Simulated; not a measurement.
# The 1T-SnSSe bilayer (AA) between two gates, part 3 of 3

How do the bands of the 1T-SnSSe bilayer (AA) follow a displacement field between two gates?

Plane-wave DFT, PBE-D3(BJ), built-in PAW (the session's first sound run).

So far, gap, the smaller of path and mesh (eV): step 3 (gated layer, displacement field 0, start network) 0.805; step 4 (displacement field 0.905 V/nm) 0.764; step 5 (displacement field 1.81 V/nm) 0.721; step 6 (displacement field 2.71 V/nm) 0.676; step 7 (displacement field 3.62 V/nm) 0.632.

## Step 8: Gated layer, displacement field -1.81 V/nm

input.yaml reads:

```yaml
crystal:
  lattice:
    - [3.74966472, 0.0, 0.0]
    - [-1.87483236, 3.2473049032, 0.0]
    - [0.0, 0.0, 46.0877022056]
  atoms:
    - { symbol: Se, position: [0.6666666667, 0.3333333333, 0.4024934877] }
    - { symbol: Sn, position: [0.0, 0.0, 0.4376013549] }
    - { symbol: S, position: [0.3333333333, 0.6666666667, 0.4693147484] }
    - { symbol: Se, position: [0.6666666667, 0.3333333333, 0.530722268] }
    - { symbol: Sn, position: [0.0, 0.0, 0.5657978093] }
    - { symbol: S, position: [0.3333333333, 0.6666666667, 0.5975065123] }
  periodic: [true, true, false]
  symmetry: { detect: true }
kpoints:
  mp_grid: { grid: [24, 24, 1] }
  band_path:
    path: [[0, 0, 0], [0.5, 0, 0], [0.33333333, 0.33333333, 0], [0, 0, 0]]
    npoints: 16
hamiltonian:
  xc: pbe
  dispersion: d3bj
scf:
  occupations: { method: fermi_dirac, width: 0.02585 }
  convergence: { dr2_threshold: 1.0e-10 }
output:
  forces: true
  eigenvalues: true
  dos: { projected: true, e_range: [-3, 3], de: 0.01 }
  write_potential: true
  write_density: true
  volumetric_format: npy
  elf: true
external_charges:
  - { charge: 0, barrier: 10, axis: 3, height: 31.038, sigma: 0.25 }
  - { charge: 0.012176, axis: 3, height: 32.538, sigma: 0.5 }
  - { charge: 0, barrier: 10, axis: 3, height: 15.05, sigma: 0.25 }
  - { charge: -0.012176, axis: 3, height: 13.55, sigma: 0.5 }
```

Started as:

```console
$ dft run input.yaml --threads 4 --pin off --max-ram 8192MiB --backend cpu --events-out ev --progress --plain --runs-dir out
```

Numbers of over 12 decimals in the logs are rounded to 6 here.

The log of the run:

```text
[...]
Crystal: 6 atoms, lattice volume = 561.178 Å³
Basis set: ecut = 420 eV, 11039 PW (Γ), exchange–correlation on 54×54×640 points (8 copies of the dense FFT grid, shifted against one another)
Bands: 44, of which v1, the nominal top of the filled ones, is band 36 counted from 1 (35 counted from 0)
Symmetry: 6 space group operations
[...]
k-points: 61 of 576 (time reversal used)
[...]
--- Band table (eV; the first three rows and the last of 61) ---
  k-point 0: bands = [... 32 lower, -6.1765, -6.1765, -6.1122, -6.1122, -4.6297, -3.8754, -2.8618, -2.7236, ... 4 higher]
  k-point 1: bands = [... 32 lower, -6.3101, -6.2209, -6.1824, -6.1117, -4.4959, -3.8283, -2.7328, -2.6078, ... 4 higher]
  k-point 2: bands = [... 32 lower, -6.6077, -6.4393, -6.2033, -6.1142, -4.2045, -3.7436, -2.4372, -2.3289, ... 4 higher]
  k-point 60: bands = [... 32 lower, -7.5386, -7.3668, -6.8479, -6.6962, -4.4903, -3.8518, -1.0730, -0.9964, ... 4 higher]
[key lines of the parts left out:]
SCF converged after 17 iterations
Free energy (F): -24794.464671 eV
Fermi energy:    -5.658691 eV
```

The job ended after 2.4 min (4 threads of Intel Xeon at 2.50GHz (Skylake/Cascade Lake), shared host; peak memory 1.8 GiB; 9.1 min of CPU time).

The gap, the smaller of path and mesh, is 0.869 eV.

## Step 9: The series together

This step: plane-wave DFT, PBE-D3(BJ), built-in PAW; response to a displacement field between two gates.

The potential behind each gate is read from every run and counted from the uncharged case.

This step gave:

* electrostatic distance between the gates: 8.702 Å
* geometric distance between the gates: 18.99 Å

Electron's potential behind the upper gate less behind the lower, less the value without field. Table of step of the electron's potential energy between the gates by displacement field D/eps0:

```csv
displacement field D/eps0 (V/nm),step of the electron's potential energy between the gates (eV)
-1.81,-1.58
0.00,0
0.90,0.788
1.81,1.58
2.71,2.36
3.62,3.15
```

The smaller of the gaps on the path and on the k-mesh, counted as 0 under 0.03 eV. The gap by displacement field D/eps0:

```csv
displacement field D/eps0 (V/nm),gap (eV)
-1.81,0.869
0.00,0.805
0.90,0.764
1.81,0.721
2.71,0.676
3.62,0.632
```

By hand: 3.62 V/nm over the 18.99 Å between the sheets would give 6.87 V in vacuum; the run has 3.15 V, as over 8.69 Å.

## Step 10: A changed input

This step: plane-wave DFT, PBE-D3(BJ), built-in PAW, but for the change named below.

A run with a changed input: it repeats the earlier run at 0.905 V/nm with scf.lower_state_search to standard and hamiltonian.dispersion from d3bj to d4.

input.yaml, the sections that differ from step 8:

```yaml
hamiltonian:
  xc: pbe
  dispersion: d4
scf:
  occupations: { method: fermi_dirac, width: 0.02585 }
  convergence: { dr2_threshold: 1.0e-10 }
  lower_state_search: standard
output:
  forces: true
  eigenvalues: true
  write_potential: true
  write_density: true
  volumetric_format: npy
external_charges:
  - { charge: 0, barrier: 10, axis: 3, height: 31.038, sigma: 0.25 }
  - { charge: -0.006088, axis: 3, height: 32.538, sigma: 0.5 }
  - { charge: 0, barrier: 10, axis: 3, height: 15.05, sigma: 0.25 }
  - { charge: 0.006088, axis: 3, height: 13.55, sigma: 0.5 }
# crystal, kpoints: as in step 8
```

The log of the run:

```text
[...]
Crystal: 6 atoms, lattice volume = 561.178 Å³
Basis set: ecut = 420 eV, 11039 PW (Γ), exchange–correlation on 54×54×640 points (8 copies of the dense FFT grid, shifted against one another)
Bands: 44, of which v1, the nominal top of the filled ones, is band 36 counted from 1 (35 counted from 0)
Symmetry: 6 space group operations
[...]
k-points: 61 of 576 (time reversal used)
[...]
SCF iter   1: F=—  HF=-24795.456904 eV  |F-HF|=—  |Δ(HF+E_count)|=         —  Δρ=1.88e-2  dr2=2.94e0  ethr=3.10e-3  ⟨swp⟩=17.4  Hψ=19810  notcnv=0  defer=1
[...]
SCF iter  18: F=-24794.677782 eV  HF=-24794.677782 eV  |F-HF|=5.46e-11  |Δ(HF+E_count)|=  1.82e-10  Δρ=5.32e-8  dr2=1.21e-11  ethr=1.00e-12  ⟨swp⟩=24.5  Hψ=21650  notcnv=0
SCF 1 converged in 18 iterations: F = -24794.677782 eV  dr2 = 1.21e-11
[...]
SCF converged after 18 iterations
Free energy (F): -24794.677782 eV
[...]
Internal energy: -24794.677782 eV  (E = F + TS)
E sigma→0 (E₀):  -24794.677782 eV
Entropy (-TS):   -0.000000 eV (-0.000 meV/atom)
Fermi energy:    -5.670990 eV
[...]
--- Forces (eV/Å), atoms and charges each counted from 1 ---
  atom   1  Se     0.00000000    -0.00000000     0.00856609
  atom   2  Sn     0.00000000     0.00000000     0.02804389
  atom   3  S      0.00000000     0.00000000    -0.02250367
  atom   4  Se     0.00000000    -0.00000000    -0.00130249
  atom   5  Sn     0.00000000    -0.00000000     0.02421751
  atom   6  S      0.00000000     0.00000000    -0.03392338
  external charge   1     0.00000000     0.00000000     0.00439978
  external charge   2     0.00000000     0.00000000    -0.00027551
  external charge   3     0.00000000     0.00000000    -0.00749673
  external charge   4     0.00000000     0.00000000     0.00027522
  max |Σ_I F_I| component, the external charges' with the atoms': 7.23e-7 eV/Å
--- Band table (eV; the first three rows and the last of 61) ---
  k-point 0: bands = [... 32 lower, -6.2878, -6.2878, -6.0709, -6.0709, -4.6743, -3.8622, -2.9757, -2.6599, ... 4 higher]
  k-point 1: bands = [... 32 lower, -6.4192, -6.2919, -6.1833, -6.0707, -4.5414, -3.8140, -2.8469, -2.5433, ... 4 higher]
  k-point 2: bands = [... 32 lower, -6.6861, -6.4163, -6.3076, -6.0747, -4.2575, -3.7231, -2.5473, -2.2663, ... 4 higher]
  k-point 60: bands = [... 32 lower, -7.5739, -7.4156, -6.8257, -6.7115, -4.5334, -3.8472, -1.1346, -1.0162, ... 4 higher]
```

The job ended after 2.5 min (4 threads; peak memory 1.6 GiB; 9.3 min of CPU time).

This step gave:

```yaml
gap_along_the_path: 0.7642 eV
smallest_direct_gap_along_the_path: 1.145 eV
gap_the_smaller_of_path_and_mesh: 0.7642 eV
potential_beyond_the_upper_barrier_and_gate_less_the_barrier_from_the_fermi_level: 6.331 eV
```

The electronic bands at the labelled points (eV, zero at the Fermi level of the run, which the smearing sets inside the gap):

```csv
point,band 33,band 34,band 35,band 36,band 37,band 38,band 39,band 40
Γ,-0.62,-0.62,-0.40,-0.40,1.00,1.81,2.70,3.01
halfway,-1.70,-0.90,-0.85,-0.55,1.25,1.72,3.65,4.11
M,-1.58,-1.21,-1.12,-0.78,0.36,0.71,3.55,3.89
halfway,-1.74,-1.62,-1.22,-1.01,1.09,1.37,4.44,4.67
K,-1.90,-1.74,-1.15,-1.04,1.14,1.82,4.54,4.65
halfway,-1.69,-1.55,-1.06,-0.71,1.66,1.91,4.31,4.52
Γ,-0.62,-0.62,-0.40,-0.40,1.00,1.81,2.70,3.01
```

```csv
quantity,this run,earlier run,difference
gap along the path (eV),0.7642,0.7642,0
smallest direct gap along the path (eV),1.145,1.145,0
"potential beyond the upper barrier and gate, less the barrier, from the Fermi level (eV)",6.331,6.331,0
```

Nothing in the table moves by 0.01 in its unit.

## Step 11: Varying the input

This step: plane-wave DFT, PBE-D3(BJ), built-in PAW.

An input spoilt on purpose, to show how the run answers: it repeats the earlier run at 0.905 V/nm with kpoints.mp_grid.grid from [24, 24, 1] to [0, 24, 1], and scf.max_iter set to 60.

input.yaml, as its differences from that of step 10:

```diff
@@ -15,3 +15,3 @@
 kpoints:
-  mp_grid: { grid: [24, 24, 1] }
+  mp_grid: { grid: [0, 24, 1] }
   band_path:
@@ -21,3 +21,3 @@
   xc: pbe
-  dispersion: d4
+  dispersion: d3bj
 scf:
@@ -25,3 +25,3 @@
   convergence: { dr2_threshold: 1.0e-10 }
-  lower_state_search: standard
+  max_iter: 60
 output:
```

The log of the run:

```text
Error: invalid value for `kpoints.mp_grid.grid`: each dimension must be in 1..=255
```

Elapsed: 0.18 s, on 4 threads; peak memory 0.092 GiB.

The input was rejected at the start.

The program's message: “Error: invalid value for `kpoints.mp_grid.grid`: each dimension must be in 1..=255”

The fault put into the input: a zero in the mesh.

## Step 12: Summary of results

```json
{"gap with uncharged gates": "0.805 eV", "electrostatic distance between the gates": "8.70 Å", "geometric distance between the gates": "19.0 Å", "gap at 3.62 V/nm": "0.632 eV"}
```

**Reading.** The gap goes from 0.81 to 0.63 eV at 3.6 V/nm. The layers screen the field: the voltage is that of a vacuum gap 10.3 Å narrower than the real distance. The gates are charged sheets behind model barriers, not atoms. Gaps are the smaller of those on the path and on the mesh; band edges between these points would make them smaller still. Spin-orbit coupling is left out, which matters for the bands of elements this heavy.

[Logs are printed without paths, hosts, clocks, repeated set-up lines and the standing remarks that a program may print on its own settings, such as how far it seeks lower states.]

[Hosts, paths, dates, database ids (printed as entryN), source tags and the programs' standing remarks are cut or masked in the printed files.]

[Maps of the electrostatic potential energy from the program leave out the sawtooth potential of an applied field or a dipole correction, so their vacuum need not be flat; planar profiles and work functions include it.]
